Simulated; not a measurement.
**Ge4H (hydrogen-terminated (111) film, 8 layers): the gap up the ladder of methods**

Wanted: a ladder of band gaps for Ge4H (hydrogen-terminated (111) film, 8 layers), from density functionals to G0W0.

Calculated with an electronic-structure code; density functionals, hybrids and G0W0, plane waves, PAW.

Most raw output is cut from this account.

In doubt: masses and optical values from hybrid runs of this build are listed as unsure, which bears on the screening that GW takes from such a start.

### Step 1. The structure

The cell holds 10 atoms: 8 Ge and 2 H. Cell: a = 3.921 Å, b = 3.921 Å, c = 50.700 Å, α = 90.0°, β = 90.0°, γ = 120.0°. It derives from Ge. Vacuum lies along c.

The structure was relaxed with PBEsol (ions only). The runs that relaxed it are not among those shown. The Coulomb interaction is cut off across the vacuum.

The logs state that the PAW files were generated under PBE.

### Step 2. PBEsol on the 6×6×1 mesh

Levels along a band path and on the mesh show where this functional puts the band edges.

This step: DFT, PBEsol, plane waves, PAW; PAW set soft_1.

input.yaml reads:

```yaml
crystal:
  lattice:
    - [3.9207939646, 0.0, 0.0]
    - [-1.9603969823, 3.3955071763, 0.0]
    - [0.0, 0.0, 50.7]
  atoms:
    - { symbol: Ge, position: [0.3333333333, 0.6666666667, 0.3950028692] }
    - { symbol: Ge, position: [0.0, 0.0, 0.411069257] }
    - { symbol: Ge, position: [0.0, 0.0, 0.4591518505] }
    - { symbol: Ge, position: [0.6666666667, 0.3333333333, 0.4758908543] }
    - { symbol: Ge, position: [0.6666666667, 0.3333333333, 0.5241091457] }
    - { symbol: Ge, position: [0.3333333333, 0.6666666667, 0.5408481495] }
    - { symbol: Ge, position: [0.3333333333, 0.6666666667, 0.588930743] }
    - { symbol: Ge, position: [0.0, 0.0, 0.6049971308] }
    - { symbol: H, position: [0.3333333333, 0.6666666667, 0.3644108901] }
    - { symbol: H, position: [0.0, 0.0, 0.6355891099] }
  periodic: [true, true, false]
kpoints:
  mp_grid: { grid: [6, 6, 1] }
  band_path:
    path:
      - [0, 0, 0]
      - [0.5, 0, 0]
      - [0.3333333333333, 0.3333333333333, 0]
      - [0, 0, 0]
    npoints: 10
hamiltonian:
  xc: pbesol
  pseudopotentials: { kind: paw, paw: { folder: soft_1 }, xc_functional: pbe }
scf:
  occupations: { method: fermi_dirac, width: 0.02 }
  n_extra_bands: 7
output:
  eigenvalues: true
  forces: true
  stress: true
  write_density: true
  write_potential: true
  elf: true
  volumetric_format: npy
```

On the command line:

```console
dft run input.yaml --threads 3 --pin off --max-ram 92160MiB --backend cuda --events-out ev --progress --plain --runs-dir out --devices 1 --max-vram 13GiB
```

The job ended after 15 s (1 × NVIDIA H100 80GB HBM3 (shared by 6 runs) with 3 threads of AMD EPYC 7R13 (Zen 3), shared host; peak memory 1.2 GiB; 24 s of CPU time).

Numbers from this step:

| Item | Value |
| --- | --- |
| filled bands | 57 |
| gap | 0.6722 eV |
| valence top at | Γ |
| conduction bottom at | Γ |
| least direct gap | 0.6722 eV |
| cell height | 50.7 Å |
| thickness between outer atoms | 13.75 Å |
| ionisation potential (top face) | 4.119 eV |
| electron affinity (top face) | 3.447 eV |

Over mesh and path the gap is 0.672 eV, direct, at k = Γ. The program's warnings for this run: xc potential rough in thin density.

### Step 3. PBEsol+SOC on the 6×6×1 mesh

This run has two-component orbitals with spin-orbit coupling.

This step: DFT, PBEsol with spin-orbit coupling, plane waves, PAW; PAW set soft_1.

input.yaml: that of step 2 with these lines changed.

```diff
@@ -20,14 +20,13 @@
   band_path:
-    path:
-      - [0, 0, 0]
-      - [0.5, 0, 0]
-      - [0.3333333333333, 0.3333333333333, 0]
-      - [0, 0, 0]
-    npoints: 10
+    path: [[0.0, 0.0, 0.0], [0.5, 0.0, 0.0], [0.3333333333, 0.3333333333, 0.0]]
+    npoints: 1
 hamiltonian:
   xc: pbesol
-  pseudopotentials: { kind: paw, paw: { folder: soft_1 }, xc_functional: pbe }
+  pseudopotentials: { kind: paw_fr, paw: { folder: soft_1 }, xc_functional: pbe }
 scf:
   occupations: { method: fermi_dirac, width: 0.02 }
-  n_extra_bands: 7
+  n_extra_bands: 14
+magnetization:
+  noncollinear: true
+  spin_orbit: true
 output:
```

Elapsed: 11 s, on 1 × NVIDIA H100 80GB HBM3 (shared by 6 runs) with 3 threads; peak memory 1.7 GiB.

Numbers from this step:

```yaml
gap: 0.5731 eV
valence_top_at: Γ
conduction_bottom_at: Γ
least_direct_gap: 0.5731 eV
cell_height: 50.7 Å
thickness_between_outer_atoms: 13.75 Å
ionisation_potential_top_face: 4.018 eV
electron_affinity_top_face: 3.445 eV
```

Over mesh and listed points the gap is 0.573 eV, direct, at k = Γ. PBEsol+SOC against PBEsol: 0.573 − 0.672 = −0.099 eV, with the same mesh, set of files (read in its fully relativistic form for the spin-orbit run) and cutoff, and both edges at the same k points. The spin-orbit run sees mesh and listed points alone, so its gap is an upper bound: the coupling can move an edge off these points, and the change over the zone, its sign included where it is small, is not known. The program's warnings for this run: xc potential rough in thin density.

### Step 4. HSE06 on the 6×6×1 mesh

HSE06 mixes in a quarter of exact exchange at short range.

This step: DFT, HSE06, plane waves, PAW; PAW set soft_1.

input.yaml: that of step 3 with these lines changed.

```diff
@@ -23,17 +23,8 @@
 hamiltonian:
-  xc: pbesol
-  pseudopotentials: { kind: paw_fr, paw: { folder: soft_1 }, xc_functional: pbe }
+  xc: hse06
+  pseudopotentials: { kind: paw, paw: { folder: soft_1 } }
 scf:
-  occupations: { method: fermi_dirac, width: 0.02 }
-  n_extra_bands: 14
-magnetization:
-  noncollinear: true
-  spin_orbit: true
+  occupations: { method: fixed }
+  n_extra_bands: 7
 output:
   eigenvalues: true
-  forces: true
-  stress: true
-  write_density: true
-  write_potential: true
-  elf: true
-  volumetric_format: npy
```

The job ended after 68 s (1 × NVIDIA H100 80GB HBM3 (shared by 6 runs) with 3 threads; peak memory 2.2 GiB; 1.7 min of CPU time).

Numbers from this step:

| Item | Value |
| --- | --- |
| gap | 1.418 eV |
| valence top at | Γ |
| conduction bottom at | Γ |
| least direct gap | 1.418 eV |
| ionisation potential (top face) | 4.469 eV |
| electron affinity (top face) | 3.051 eV |
| exact-exchange fraction | 0.25 |

Over mesh and listed points the gap is 1.418 eV, direct, at k = Γ. HSE06 against PBEsol: 1.418 − 0.672 = +0.746 eV, with the same mesh, files and cutoff, and both edges at the same k points.

### Step 5. G0W0@PBEsol, 6×6×1 mesh, 995 empty bands, screening to 75 eV, PAW set soft_1 files

G0W0 replaces the xc potential by a self-energy built once from the orbitals of the start. Levels are corrected in the window of bands that the input names, at points of the mesh.

This step: G0W0 on PBEsol, plane waves, PAW; PAW set soft_1.

input.yaml: that of step 4 with these lines changed.

```diff
@@ -19,12 +19,13 @@
   mp_grid: { grid: [6, 6, 1] }
-  band_path:
-    path: [[0.0, 0.0, 0.0], [0.5, 0.0, 0.0], [0.3333333333, 0.3333333333, 0.0]]
-    npoints: 1
 hamiltonian:
-  xc: hse06
-  pseudopotentials: { kind: paw, paw: { folder: soft_1 } }
+  xc: pbesol
+  pseudopotentials: { kind: paw, paw: { folder: soft_1 }, xc_functional: pbe }
 scf:
   occupations: { method: fixed }
-  n_extra_bands: 7
-output:
-  eigenvalues: true
+  convergence: { dr2_threshold: 1.0e-10 }
+gw:
+  n_empty_bands: 995
+  ecut_chi: 75.0
+  qp_bands: [v3, c3]
+  qp_kpoints: band_edges
+  screening: { model: contour_deformation }
```

It took 1.9 min on 1 × NVIDIA H100 80GB HBM3 (shared by 6 runs) with 3 threads; peak memory 4.3 GiB; 3.2 min of CPU time.

Numbers from this step:

* bands summed: 1052
* plane waves in the screening matrix: 989
* G0W0 gap over the corrected points: 1.388 eV
* k of the valence top: 0, 0, 0
* k of the conduction bottom: 0, 0, 0
* starting gap on the mesh: 0.6722 eV
* Z at the valence top: 0.7419
* Z at the conduction bottom: 0.7472
* least direct G0W0 gap over the corrected points: 1.388 eV

Over 5 of 7 irreducible mesh points the G0W0 gap is 1.388 eV, direct, at k = Γ. The PBEsol gap of this run on the mesh is 0.672 eV. The two states that bound the G0W0 gap lie that far apart at the start, so the correction of the gap is 1.388 − 0.672 = +0.716 eV.

### Step 6. G0W0@HSE06, 6×6×1 mesh, 462 empty bands, screening to 45 eV, PAW set soft_1 files

This step: G0W0 on HSE06, plane waves, PAW; PAW set soft_1.

input.yaml: that of step 5 with these lines changed.

```diff
@@ -20,10 +20,9 @@
 hamiltonian:
-  xc: pbesol
-  pseudopotentials: { kind: paw, paw: { folder: soft_1 }, xc_functional: pbe }
+  xc: hse06
+  pseudopotentials: { kind: paw, paw: { folder: soft_1 } }
 scf:
   occupations: { method: fixed }
-  convergence: { dr2_threshold: 1.0e-10 }
 gw:
-  n_empty_bands: 995
-  ecut_chi: 75.0
+  n_empty_bands: 462
+  ecut_chi: 45
   qp_bands: [v3, c3]
```

The job ended after 5.2 min (1 × NVIDIA H100 80GB HBM3 (shared by 6 runs) with 3 threads; peak memory 3.7 GiB; 6.5 min of CPU time).

Numbers from this step:

```
bands summed                                    : 519
plane waves in the screening matrix             : 463
G0W0 gap over the corrected points              : 1.629 eV
k of the valence top                            : 0, 0, 0
k of the conduction bottom                      : 0, -0.5, 0
starting gap on the mesh                        : 1.418 eV
Z at the valence top                            : 0.7865
Z at the conduction bottom                      : 0.7903
least direct G0W0 gap over the corrected points : 1.782 eV
```

Over 5 of 7 irreducible mesh points the G0W0 gap is 1.629 eV, from k = Γ to k = (0.000, -0.500, 0.000). The HSE06 gap of this run on the mesh is 1.418 eV. Other states bound it: the two that bound the G0W0 gap lie 1.580 eV apart in HSE06, so state for state the correction is 1.629 − 1.580 = +0.049 eV, while gap against gap it is 1.629 − 1.418 = +0.211 eV. G0W0@HSE06 against G0W0@PBEsol with 459 bands (a further run, in the table below): 1.629 − 1.221 = +0.408 eV. The runs also differ in empty bands (402 and 462) and screening cutoff (eV) (41 and 45), so how much of this comes from the start alone is not known.

### Step 7. All levels together

Each gap is the least one over the points named; times are wall times on shared hosts, not benchmarks. A G0W0 time includes the run's own self-consistent start. Runs with listed points see these and the mesh alone, so an edge that moves elsewhere is missed. Rows marked * are further runs, not shown as steps, whose inputs differ from the G0W0 step on the same start in the columns given; solver thresholds can differ too.

| level | mesh | files, cutoff | bands summed, screening | points | gap (eV) | valence top | conduction bottom | least direct gap (eV) | time |
| --- | --- | --- | --- | --- | --- | --- | --- | --- | --- |
| PBEsol | 6×6×1 | soft_1 PAW, 420 eV | - | mesh and path | 0.672 | Γ | Γ | 0.672 | 15 s |
| PBEsol+SOC | 6×6×1 | soft_1 PAW, 420 eV | - | mesh and listed points | 0.573 | Γ | Γ | 0.573 | 11 s |
| HSE06 | 6×6×1 | soft_1 PAW, 420 eV | - | mesh and listed points | 1.418 | Γ | Γ | 1.418 | 68 s |
| G0W0@PBEsol* | 6×6×1 | soft_1 PAW, 420 eV | 459, 41 eV | 5 of 7 irreducible mesh points | 1.221 | Γ | (0.000, -0.500, 0.000) | 1.300 | 43 s |
| G0W0@PBEsol | 6×6×1 | soft_1 PAW, 420 eV | 1052, 75 eV | 5 of 7 irreducible mesh points | 1.388 | Γ | Γ | 1.388 | 1.9 min |
| G0W0@HSE06 | 6×6×1 | soft_1 PAW, 420 eV | 519, 45 eV | 5 of 7 irreducible mesh points | 1.629 | Γ | (0.000, -0.500, 0.000) | 1.782 | 5.2 min |

### Step 8. Summary of results

* PBEsol, over mesh and path: 0.672 eV
* PBEsol+SOC, over mesh and listed points: 0.573 eV
* HSE06, over mesh and listed points: 1.418 eV
* G0W0@PBEsol (1052 bands, 6×6×1), over 5 of 7 irreducible mesh points: 1.388 eV
* G0W0@HSE06, over 5 of 7 irreducible mesh points: 1.629 eV
* known limits: finite bands, screening cutoff and k mesh; no spin-orbit coupling in G0W0

**Reading.** The rows run from 0.573 eV (PBEsol+SOC) to 1.629 eV (G0W0@HSE06). They differ in bands and screening cutoff of G0W0 and the points over which the gap was sought as well as in level, so only pairs that share these are like for like. PBEsol+SOC against PBEsol: 0.573 − 0.672 = −0.099 eV, with the same mesh, set of files (read in its fully relativistic form for the spin-orbit run) and cutoff, and both edges at the same k points. The spin-orbit run sees mesh and listed points alone, so its gap is an upper bound: the coupling can move an edge off these points, and the change over the zone, its sign included where it is small, is not known. HSE06 against PBEsol: 1.418 − 0.672 = +0.746 eV, with the same mesh, files and cutoff, and both edges at the same k points. G0W0@PBEsol (1052 bands, 6×6×1) moves the gap of its own start on the mesh by 1.388 − 0.672 = +0.716 eV, between the same two levels. Both edges that PBEsol shows over mesh and path lie at k points where levels were corrected. Levels at other points were not corrected, so a lower G0W0 gap elsewhere in the zone is not ruled out. G0W0@HSE06 moves the gap of its own start on the mesh by 1.629 − 1.418 = +0.211 eV, with other states at the edges (they lie 1.580 eV apart at the start). Both edges that HSE06 shows over mesh and listed points lie at k points where levels were corrected. G0W0 has the conduction bottom at another k point than that. Levels at other points were not corrected, so a lower G0W0 gap elsewhere in the zone is not ruled out. What spin-orbit coupling does to the G0W0 levels was not computed, so no sum with the G0W0 gap is formed. For G0W0@PBEsol: from 459 bands and 41 eV to 1052 bands and 75 eV the gap moves by 1.388 − 1.221 = +0.167 eV; bands and screening cutoff rise together, so their parts are not told apart. The states that bound the gap change along the series, so no limit is drawn and it is not known. The other G0W0 rows are shown at one basis each (519 bands), so their distance from the limit is not known here. The G0W0 runs are scalar-relativistic. No pair of G0W0 runs that differ in the mesh alone is shown (6×6×1 is a supercell whose nearest images lie 24 Å apart), so the error from the mesh is not known here. G0W0 is shown with one set of atomic data (soft_1 PAW), so the error from the files is not known here.

[Paths, hosts, dates, memory and timing lines, banners, echoed tables and standing remarks are left out of the program output.]

[Logs are printed without paths, hosts, clocks, repeated set-up lines and the standing remarks that a program may print on its own settings, such as how far it seeks lower states.]

[Runs of the session that timed out or met a known fault of the program may be left out.]

[Cells called generated may have been cut or substituted from an entry of the Crystallography Open Database or the Materials Project.]

[Hosts, paths, dates, database ids (printed as entryN), source tags and the programs' standing remarks are cut or masked in the printed files.]
